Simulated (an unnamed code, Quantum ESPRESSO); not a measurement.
**Sb (Pm-3m): electron–phonon coupling with Quantum ESPRESSO**

Wanted: phonons, linewidths and couplings of Sb (Pm-3m) from a second program. The first relaxation steps of the session are not shown, so no cell shown is the starting entry, unless a step says so.

Calculated with the unnamed code and Quantum ESPRESSO 7.5; DFT PBEsol, scalar-relativistic, plane waves, PAW, in the first sound run; inputs show where later runs differ.

This is not the structure that Sb takes at ambient pressure and room temperature (space group No. 166); it is a model or a phase of other conditions.

### Step 1. The cell after earlier relaxation steps

The structure is cubic, space group Pm-3m (No. 221). Conventional cell: a = 3.059 Å, b = 3.059 Å, c = 3.059 Å, α = 90.00°, β = 90.00°, γ = 90.00°. Sb has 6 Sb at 3.06 Å nearest.

Structure file:

```cif
data_structure
_symmetry_space_group_name_H-M 'Pm-3m'
_symmetry_Int_Tables_number 221
_cell_length_a 3.0587
_cell_length_b 3.0587
_cell_length_c 3.0587
_cell_angle_alpha 90.000
_cell_angle_beta 90.000
_cell_angle_gamma 90.000
_cell_volume 28.62
loop_
_atom_site_label
_atom_site_type_symbol
_atom_site_symmetry_multiplicity
_atom_site_Wyckoff_symbol
_atom_site_fract_x
_atom_site_fract_y
_atom_site_fract_z
_atom_site_occupancy
Sb1 Sb 1 a 0.00000 0.00000 0.00000 1
```

### Step 2. Relaxation

The relaxation is repeated from the new cell as a check. Earlier relaxation steps are not shown.

input.yaml

```yaml
crystal:
  lattice:
    - [3.058727093, 0.0, 0.0]
    - [0.0, 3.058727093, 0.0]
    - [0.0, 0.0, 3.058727093]
  atoms:
    - { symbol: Sb, position: [0.0, 0.0, 0.0] }
kpoints:
  mp_grid: { grid: [10, 10, 10] }
hamiltonian:
  xc: pbesol
scf:
  occupations: { method: gaussian, width: 0.1 }
output:
  forces: true
  stress: true
  eigenvalues: true
relax:
  adjacent_minimum: "off"
  f_tol: 0.005
  max_steps: 80
  cell: { stress_tol: 0.05 }
```

The run is started by

```bash
> dft run input.yaml --threads 4 --pin off --max-ram 8192MiB --backend cpu --events-out ev --progress --plain --runs-dir out
```

What it wrote:

```text
[the first part of the log is left out]
  E_nonlocal   = 364.168533
  E_hartree    = 699.574204
  E_xc         = -137.684984
  E_vxc        = -96.890525  (∫ρ·V_xc dr)
  E_paw        = -4499.693246  (= ΣΔE_a)
  E_vpaw       = -494.116259  (= ΣTr[D̂ρ^β])
  E_aug_tail   = -0.000002  (compensation charges beyond the density's cutoff)
  E_ewald      = -1502.686776
  E_core_change = 0.331857  (= ΣΔE_core)
  E_smearing   = -0.001760  (= −TS)
  E_closure    = -0.000000  (closes the sum)
  Σ components = -6408.070894   (vs F -6408.070894, Δ=0.00e0)
--- Forces (eV/Å), atoms counted from 1 ---
  atom   1  Sb     0.00000000     0.00000000     0.00000000
  max |Σ_I F_I| component: 6.57e-32 eV/Å
--- Stress (GPa, compression-positive) ---
       -0.033196      -0.000000       0.000000
        0.000000      -0.033196       0.000000
        0.000000       0.000000      -0.033196
  P = ⅓ Tr σ = -0.0332 GPa (-0.332 kbar)
--- Band table (eV; the first three rows and the last of 56) ---
  k-point 0: bands = ["-18.6987", "-18.6987", "-18.4935", "-18.4935", "-18.4935", "-2.2566", "13.8360", "13.8360", "13.8360", "17.6629", "17.6629", "18.8612"]
  k-point 1: bands = ["-18.6979", "-18.6816", "-18.4985", "-18.4985", "-18.4931", "-2.1052", "12.1580", "13.9868", "13.9868", "17.7876", "18.4360", "20.1447"]
  k-point 2: bands = ["-18.6959", "-18.6366", "-18.5116", "-18.5116", "-18.4921", "-1.6584", "9.5982", "14.4166", "14.4166", "18.1602", "18.9183", "23.3148"]
  k-point 55: bands = ["-18.6035", "-18.6035", "-18.6035", "-18.4098", "-18.4098", "6.1487", "8.7849", "8.7849", "8.7849", "15.2835", "15.2835", "15.2835"]
--- Relaxed structure (1 steps of the walk, 1 accepted, 1 SCFs on fresh bases) ---
  F+E_penalty+E_count = -6408.07089433 eV   max|allowed force component| = 0.000e0 eV/Å   (the final SCF, on the basis selected at the relaxed cell)
  cell:  # Å, volume = 28.6169 Å³
    - [3.058727093, 0.0, 0.0]
    - [0.0, 3.058727093, 0.0]
    - [0.0, 0.0, 3.058727093]
  atoms:
    - { symbol: Sb, position: [0.0, 0.0, 0.0] }
```

Wall time 0.87 s (4 threads of Arm Neoverse V2, shared host); peak memory 0.29 GiB.

Little changed from the start: no atom moved by 0.005 Å and no cell edge by 0.1 %.

This step gave:

| Quantity | Value |
| --- | --- |
| pressure | -0.03320 GPa |
| volume per atom | 28.62 Å³ |
| metallic on mesh | yes |
| gap on the k-mesh | 0 eV |

The largest force is now zero by symmetry and the largest stress component 0.033 GPa.

### Step 3. Ground state with pw.x

ph.x needs a tightly converged ground state on the same k mesh; the cell is that of the step before.

This step: DFT PBEsol, scalar-relativistic, plane waves, GBRV ultrasoft pseudopotentials (Quantum ESPRESSO 7.5).

pw.in

```
&CONTROL
  calculation = 'scf'
  prefix      = 'x'
  outdir      = './tmp'
  pseudo_dir  = './pseudo'
  tprnfor     = .true.
  tstress     = .true.
/
&SYSTEM
  ibrav       = 1
  celldm(1)   = 5.7801565
  nat         = 1
  ntyp        = 1
  ecutwfc     = 45.0
  ecutrho     = 360.0
  occupations = 'smearing'
  smearing    = 'mv'
  degauss     = 0.01469973
  nbnd        = 15
/
&ELECTRONS
  conv_thr    = 1.0d-11
  mixing_beta = 0.5
/
ATOMIC_SPECIES
 Sb    121.7600  Sb.upf
ATOMIC_POSITIONS crystal
 Sb     0.000000000   0.000000000   0.000000000
K_POINTS automatic
 8 8 8 0 0 0
```

The run is started by

```bash
> OMP_NUM_THREADS=1 mpirun -n 4 pw.x -nk 4 -in pw.in > pw.x.log
```

What it wrote:

```text
Program PWSCF v.7.5

     This program is part of the open-source Quantum ESPRESSO suite
     for quantum simulation of materials; please cite
         "P. Giannozzi et al., J. Phys.:Condens. Matter 21 395502 (2009);
         "P. Giannozzi et al., J. Phys.:Condens. Matter 29 465901 (2017);
         "P. Giannozzi et al., J. Chem. Phys. 152 154105 (2020);
     in publications or presentations arising from this work. More details at

     G-vector sticks info
     --------------------
     sticks:   dense  smooth     PW     G-vecs:    dense   smooth      PW
     Sum         949     481    149                22143     7881    1419

     Using Slab Decomposition

     bravais-lattice index     =            1
     lattice parameter (alat)  =       5.7802  a.u.
     unit-cell volume          =     193.1162 (a.u.)^3
     number of atoms/cell      =            1
     number of atomic types    =            1
     number of electrons       =        15.00
     number of Kohn-Sham states=           15
     kinetic-energy cutoff     =      45.0000  Ry
     charge density cutoff     =     360.0000  Ry
     scf convergence threshold =      1.0E-11
     mixing beta               =       0.5000
     number of iterations used =            8  plain     mixing
     Exchange-correlation= SLA  PW   PSX  PSC
                           (   1   4  10   8   0   0   0)

     celldm(1)=   5.780157  celldm(2)=   0.000000  celldm(3)=   0.000000
     celldm(4)=   0.000000  celldm(5)=   0.000000  celldm(6)=   0.000000

     crystal axes: (cart. coord. in units of alat)
               a(1) = (   1.000000   0.000000   0.000000 )
               a(2) = (   0.000000   1.000000   0.000000 )
               a(3) = (   0.000000   0.000000   1.000000 )

     reciprocal axes: (cart. coord. in units 2 pi/alat)
               b(1) = (  1.000000  0.000000  0.000000 )
               b(2) = (  0.000000  1.000000  0.000000 )
               b(3) = (  0.000000  0.000000  1.000000 )

     PseudoPot. # 1 for Sb read from file:
     ./pseudo/Sb.upf
     Pseudo is Ultrasoft + core correction, Zval = 15.0
     Using radial grid of  891 points,  6 beta functions with:
                l(1) =   0
                l(2) =   0
                l(3) =   1
                l(4) =   1
                l(5) =   2
                l(6) =   2
     Q(r) pseudized with  8 coefficients,  rinner =    1.350   1.350   1.350
                                                       1.350   1.350

     atomic species   valence    mass     pseudopotential
     Sb               15.00   121.76000     Sb( 1.00)

     48 Sym. Ops., with inversion, found

   Cartesian axes

     site n.     atom                  positions (alat units)
         1        Sb     tau(   1) = (   0.0000000   0.0000000   0.0000000  )

     number of k points=    35  Marzari-Vanderbilt smearing, width (Ry)=  0.0147
                       cart. coord. in units 2pi/alat
        k(    1) = (   0.0000000   0.0000000   0.0000000), wk =   0.0039062
        k(    2) = (   0.0000000   0.0000000   0.1250000), wk =   0.0234375
        k(    3) = (   0.0000000   0.0000000   0.2500000), wk =   0.0234375
        k(    4) = (   0.0000000   0.0000000   0.3750000), wk =   0.0234375
        k(    5) = (   0.0000000   0.0000000  -0.5000000), wk =   0.0117188
        k(    6) = (   0.0000000   0.1250000   0.1250000), wk =   0.0468750
        k(    7) = (   0.0000000   0.1250000   0.2500000), wk =   0.0937500
        k(    8) = (   0.0000000   0.1250000   0.3750000), wk =   0.0937500
        k(    9) = (   0.0000000   0.1250000  -0.5000000), wk =   0.0468750
        k(   10) = (   0.0000000   0.2500000   0.2500000), wk =   0.0468750
        k(   11) = (   0.0000000   0.2500000   0.3750000), wk =   0.0937500
        k(   12) = (   0.0000000   0.2500000  -0.5000000), wk =   0.0468750
        k(   13) = (   0.0000000   0.3750000   0.3750000), wk =   0.0468750
        k(   14) = (   0.0000000   0.3750000  -0.5000000), wk =   0.0468750
        k(   15) = (   0.0000000  -0.5000000  -0.5000000), wk =   0.0117188
        k(   16) = (   0.1250000   0.1250000   0.1250000), wk =   0.0312500
[...]
k(   28) = (   0.2500000   0.2500000  -0.5000000), wk =   0.0468750
        k(   29) = (   0.2500000   0.3750000   0.3750000), wk =   0.0937500
        k(   30) = (   0.2500000   0.3750000  -0.5000000), wk =   0.0937500
        k(   31) = (   0.2500000  -0.5000000  -0.5000000), wk =   0.0234375
        k(   32) = (   0.3750000   0.3750000   0.3750000), wk =   0.0312500
        k(   33) = (   0.3750000   0.3750000  -0.5000000), wk =   0.0468750
        k(   34) = (   0.3750000  -0.5000000  -0.5000000), wk =   0.0234375
        k(   35) = (  -0.5000000  -0.5000000  -0.5000000), wk =   0.0039062

     Dense  grid:    22143 G-vectors     FFT dimensions: (  36,  36,  36)

     Smooth grid:     7881 G-vectors     FFT dimensions: (  25,  25,  25)

     Check: negative core charge=   -0.000003

     Initial potential from superposition of free atoms

     starting charge      14.0000, renormalised to      15.0000
     Starting wfcs are    9 randomized atomic wfcs +    6 random wfcs

     Self-consistent Calculation

     iteration #  1     ecut=    45.00 Ry     beta= 0.50
     Davidson diagonalization with overlap
     ethr =  1.00E-02,  avg # of iterations =  5.6

     total energy              =    -184.38547218 Ry
     estimated scf accuracy    <       1.02562581 Ry

     iteration #  2     ecut=    45.00 Ry     beta= 0.50
     Davidson diagonalization with overlap
     ethr =  6.84E-03,  avg # of iterations =  2.0

     total energy              =    -184.59681768 Ry
     estimated scf accuracy    <       0.00924930 Ry

     iteration #  3     ecut=    45.00 Ry     beta= 0.50
     Davidson diagonalization with overlap
     ethr =  6.17E-05,  avg # of iterations =  3.4

     total energy              =    -184.59733857 Ry
     estimated scf accuracy    <       0.00122101 Ry

     iteration #  4     ecut=    45.00 Ry     beta= 0.50
     Davidson diagonalization with overlap
     ethr =  8.14E-06,  avg # of iterations =  3.0

     total energy              =    -184.59741641 Ry
     estimated scf accuracy    <       0.00001543 Ry

     iteration #  5     ecut=    45.00 Ry     beta= 0.50
     Davidson diagonalization with overlap
     ethr =  1.03E-07,  avg # of iterations =  2.5

     total energy              =    -184.59742005 Ry
     estimated scf accuracy    <       0.00000028 Ry

     iteration #  6     ecut=    45.00 Ry     beta= 0.50
     Davidson diagonalization with overlap
     ethr =  1.86E-09,  avg # of iterations =  2.7

     total energy              =    -184.59742019 Ry
     estimated scf accuracy    <          2.4E-09 Ry

     iteration #  7     ecut=    45.00 Ry     beta= 0.50
     Davidson diagonalization with overlap
     ethr =  1.62E-11,  avg # of iterations =  2.9

     total energy              =    -184.59742019 Ry
     estimated scf accuracy    <          9.4E-10 Ry

     iteration #  8     ecut=    45.00 Ry     beta= 0.50
     Davidson diagonalization with overlap
     ethr =  6.30E-12,  avg # of iterations =  1.1

     End of self-consistent calculation

          k = 0.0000 0.0000 0.0000 (  1021 PWs)   bands (ev):

   -18.5602 -18.5602 -18.3543 -18.3543 -18.3543  -2.1061  14.0054  14.0054
    14.0054  17.8335  17.8335  19.0159  30.6138  30.6138  32.1691

          k = 0.0000 0.0000 0.1250 (   981 PWs)   bands (ev):

   -18.5588 -18.5337 -18.3618 -18.3618 -18.3535  -1.8704  11.6813  14.2383
    14.2383  18.0328  18.7360  21.0464  28.5367  28.7015  28.7015

          k = 0.0000 0.0000 0.2500 (   992 PWs)   bands (ev):

   -18.5560 -18.4704 -18.3803 -18.3803 -18.3521  -1.1837   8.5307  14.8807
    14.8807  18.6248  19.4048  25.0501  25.8216  25.9018  25.9018

          k = 0.0000 0.0000 0.3750 (   980 PWs)   bands (ev):

   -18.5531 -18.4066 -18.3986 -18.3986 -18.3506  -0.1766   5.9435  15.7059
    15.7059  19.5612  20.4115  23.5564  23.7408  23.7408  24.1858

          k = 0.0000 0.0000-0.5000 (   972 PWs)   bands (ev):

   -18.5519 -18.4062 -18.4062 -18.3800 -18.3499   0.4846   4.7438  16.1458
    16.1458  20.3297  21.3733  22.3405  22.7722  22.8533  22.8533

          k = 0.0000 0.1250 0.1250 (   981 PWs)   bands (ev):

   -18.5453 -18.5198 -18.3697 -18.3613 -18.3610  -1.6346  11.7755  12.0555
    14.4719  18.5638  20.8852  21.3892  25.6591  28.8244  29.0515

          k = 0.0000 0.1250 0.2500 (   984 PWs)   bands (ev):

   -18.5379 -18.4607 -18.3889 -18.3795 -18.3596  -0.9480   8.7553  12.5786
    15.1163  19.1744  21.1965  22.9704  25.5168  26.1091  26.8680

          k = 0.0000 0.1250 0.3750 (   983 PWs)   bands (ev):

   -18.5344 -18.4080 -18.3979 -18.3973 -18.3581   0.0596   6.1696  13.4695
    15.9447  19.5401  20.3753  22.9903  23.9461  24.3730  27.6553

          k = 0.0000 0.1250-0.5000 (   984 PWs)   bands (ev):

   -18.5331 -18.4158 -18.4055 -18.3708 -18.3575   0.7219   4.9690  13.9956
    16.3869  18.7390  21.3446  22.1370  23.0576  24.4922  26.3666

          k = 0.0000 0.2500 0.2500 (   983 PWs)   bands (ev):

   -18.5106 -18.4208 -18.4097 -18.3782 -18.3775  -0.2606   9.1767   9.6610
    15.7663  18.8970  20.1071  25.9384  26.2699  26.3653  26.4967

          k = 0.0000 0.2500 0.3750 (   984 PWs)   bands (ev):

   -18.4990 -18.4304 -18.3961 -18.3762 -18.3649   0.7513   6.8036  10.3349
    16.6020  16.7746  20.9873  24.3550  24.5473  27.3091  27.7407

          k = 0.0000 0.2500-0.5000 (   982 PWs)   bands (ev):

   -18.4960 -18.4389 -18.4036 -18.3755 -18.3398   1.4209   5.5992  10.8590
    15.7896  17.0486  22.1639  22.7726  23.6661  28.0524  28.4859

          k = 0.0000 0.3750 0.3750 (   980 PWs)   bands (ev):

   -18.4772 -18.4527 -18.3944 -18.3941 -18.3185   1.7813   7.4877   7.8952
    14.5157  17.4425  22.0028  24.7612  25.2546  25.8611  26.3730

          k = 0.0000 0.3750-0.5000 (   980 PWs)   bands (ev):

   -18.4710 -18.4620 -18.4017 -18.3934 -18.2962   2.4793   6.4368   8.1996
    13.5506  17.8884  23.1641  23.6780  24.6409  26.3634  26.5213

          k = 0.0000-0.5000-0.5000 (   992 PWs)   bands (ev):

   -18.4716 -18.4638 -18.4009 -18.4009 -18.2751   3.2233   6.9057   6.9057
    12.6146  18.3291  24.2322  24.2322  25.0246  25.4919  25.4919

          k = 0.1250 0.1250 0.1250 (   982 PWs)   bands (ev):

   -18.5187 -18.5187 -18.3695 -18.3689 -18.3689  -1.3990  12.0014  12.0014
    12.4498  21.0813  21.0813  21.6052  25.5386  25.5386  26.7383

          k = 0.1250 0.1250 0.2500 (   978 PWs)   bands (ev):

[...]
k = 0.1250 0.1250 0.3750 (   984 PWs)   bands (ev):

[...]
k = 0.1250 0.1250-0.5000 (   974 PWs)   bands (ev):

[...]
k = 0.1250 0.2500 0.2500 (   978 PWs)   bands (ev):

[...]
k = 0.1250 0.2500 0.3750 (   990 PWs)   bands (ev):

[...]
k = 0.1250 0.2500-0.5000 (   986 PWs)   bands (ev):

[...]
k = 0.1250 0.3750 0.3750 (   993 PWs)   bands (ev):

[...]
k = 0.1250 0.3750-0.5000 (   988 PWs)   bands (ev):

[...]
k = 0.1250-0.5000-0.5000 (   996 PWs)   bands (ev):

[...]
k = 0.2500 0.2500 0.2500 (   973 PWs)   bands (ev):

[...]
k = 0.2500 0.2500 0.3750 (   983 PWs)   bands (ev):

[...]
k = 0.2500 0.2500-0.5000 (   976 PWs)   bands (ev):

   -18.4365 -18.4349 -18.4148 -18.4041 -18.3242   2.3605   6.4484  11.2847
    12.2797  16.2090  17.2148  21.7294  24.8746  28.3074  30.9571

          k = 0.2500 0.3750 0.3750 (   984 PWs)   bands (ev):

   -18.4493 -18.4253 -18.4249 -18.3824 -18.3164   2.7185   8.3212   8.7417
    12.2068  15.3876  18.6045  18.9458  23.6519  29.4069  32.1690

          k = 0.2500 0.3750-0.5000 (   990 PWs)   bands (ev):

   -18.4584 -18.4335 -18.4242 -18.3769 -18.2934   3.4286   7.2755   9.0284
    12.7511  14.4031  17.7855  19.4671  22.4929  30.2868  32.3031

          k = 0.2500-0.5000-0.5000 (  1004 PWs)   bands (ev):

   -18.4678 -18.4326 -18.4326 -18.3683 -18.2735   4.1901   7.7353   7.7353
    13.2439  13.5003  18.4881  18.4881  21.3004  31.5380  32.8043

          k = 0.3750 0.3750 0.3750 (   991 PWs)   bands (ev):

   -18.4475 -18.4465 -18.4465 -18.3149 -18.3149   3.7788   9.1143   9.1143
    10.0800  15.8835  16.7758  16.7758  21.2588  33.2886  33.2886

          k = 0.3750 0.3750-0.5000 (   990 PWs)   bands (ev):

   -18.4562 -18.4553 -18.4458 -18.3144 -18.2869   4.5279   8.0807   9.5416
    10.3494  15.1174  15.8897  17.2517  20.0643  33.8952  35.9478

          k = 0.3750-0.5000-0.5000 (   984 PWs)   bands (ev):

   -18.4649 -18.4547 -18.4547 -18.3001 -18.2722   5.3477   8.5198   8.5198
    10.4509  14.5541  16.3281  16.3281  18.8136  35.7092  36.5384

          k =-0.5000-0.5000-0.5000 (   968 PWs)   bands (ev):

   -18.4637 -18.4637 -18.4637 -18.2717 -18.2717   6.2928   8.9391   8.9391
     8.9391  15.4502  15.4502  15.4502  17.4386  37.8435  37.8435

     the Fermi energy is    10.5792 ev

!    total energy              =    -184.59742019 Ry
     estimated scf accuracy    <          2.3E-12 Ry
     smearing contrib. (-TS)   =      -0.00015138 Ry
     internal energy E=F+TS    =    -184.59726881 Ry

     The total energy is F=E-TS. E is the sum of the following terms:
     one-electron contribution =     -78.48779433 Ry
     hartree contribution      =      47.92732031 Ry
     xc contribution           =     -43.59135394 Ry
     ewald contribution        =    -110.44544086 Ry

     convergence has been achieved in   8 iterations

     Forces acting on atoms (cartesian axes, Ry/au):

     atom    1 type  1   force =     0.00000000    0.00000000    0.00000000

     Total force =     0.000000     Total SCF correction =     0.000000

     Computing stress (Cartesian axis) and pressure

          total   stress  (Ry/bohr**3)                   (kbar)     P=        4.66
   0.00003165   0.00000000   0.00000000            4.66        0.00        0.00
   0.00000000   0.00003165   0.00000000            0.00        4.66        0.00
   0.00000000   0.00000000   0.00003165            0.00        0.00        4.66

     Writing all to output data dir ./tmp/x.save/ :
     XML data file, charge density, pseudopotentials, collected wavefunctions

   JOB DONE.
```

Numbers from this step:

| Item | Value |
| --- | --- |
| pressure | 0.466 GPa |

With these potentials, mesh and smearing the cell is at 0.47 GPa.

(Part 1 of 4 ends here.)

[Logs are printed without paths, hosts, clocks, repeated set-up lines and the standing remarks that a program may print on its own settings, such as how far it seeks lower states.]

[Hosts, paths, dates, database ids (printed as entryN), source tags and the programs' standing remarks are cut or masked in the printed files.]
